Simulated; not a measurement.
Entries from a set of simulations; values are calculated unless marked as measured.

ReSe (built on the sites of a database entry of MnS): phonons and vibrational spectra. It takes space group F-43m (No. 216, cubic). Conventional cell: a = 5.511 Å, b = 5.511 Å, c = 5.511 Å, α = 90.00°, β = 90.00°, γ = 90.00°. Nearest to Re lie 4 Se at 2.39 Å. Nearest to Se lie 4 Re at 2.39 Å. Farther neighbours and most contacts between anions are not listed. The calculation used DFT r2SCAN, scalar-relativistic, plane waves, PAW, with cutoff 500 eV, 12×12×12 k-mesh, 2×2×2 q-mesh, Methfessel-Paxton occupations, smearing width 0.15 eV in one of its runs. The space group (within 0.01 Å) is F-43m and the volume per atom is 20.9 Å³. The electronic character is no gap on this mesh and the highest optical mode at the zone centre (no LO-TO term) is 288 cm⁻¹. The lowest optical zone-centre mode is 288 cm⁻¹ and the lowest mode on the q mesh (acoustic modes at Γ apart) is 20.7 cm⁻¹. The highest frequency on the path or at a solved wavevector is 288 cm⁻¹ and the zero-point energy per atom is 31.0 meV. The heat capacity at 300 K is 23.2 J/(mol atoms K). The vibrational entropy at 300 K is 40.6 J/(mol atoms K), the Debye temperature (second moment) is 369 K and the imaginary modes on the 2×2×2 q mesh are none. It took 2 runs, 6 min in all on 4 threads of Arm Neoverse V2, shared host (the runs of this entry). The structure is a minimum as far as tested: no mode is imaginary at the 3 irreducible wavevectors of the 2×2×2 mesh, and the softest away from the acoustic zeros lies at 21 cm⁻¹. The optical modes at Γ form one degenerate level at 288 cm⁻¹. The structure was built from a prototype and need not be the compound's stable phase. With no gap, or one that is small against the smearing, the frequencies hang on the k mesh and the smearing, most of all near Kohn anomalies. The phonon runs are without spin polarisation, although the cell has an odd electron count. Spin-orbit coupling is left out, which can matter for the heavy elements here. The starting cell was built on a prototype and not taken from a measurement, so the phase need not exist. The q mesh stands for a supercell only 7.8 Å across, so branches between the solved wavevectors are rough. These are harmonic frequencies at zero temperature: anharmonic shifts, linewidths and thermal expansion are left out.

[Hosts, paths, dates, database ids (printed as entryN), source tags and the programs' standing remarks are cut or masked in the printed files.]
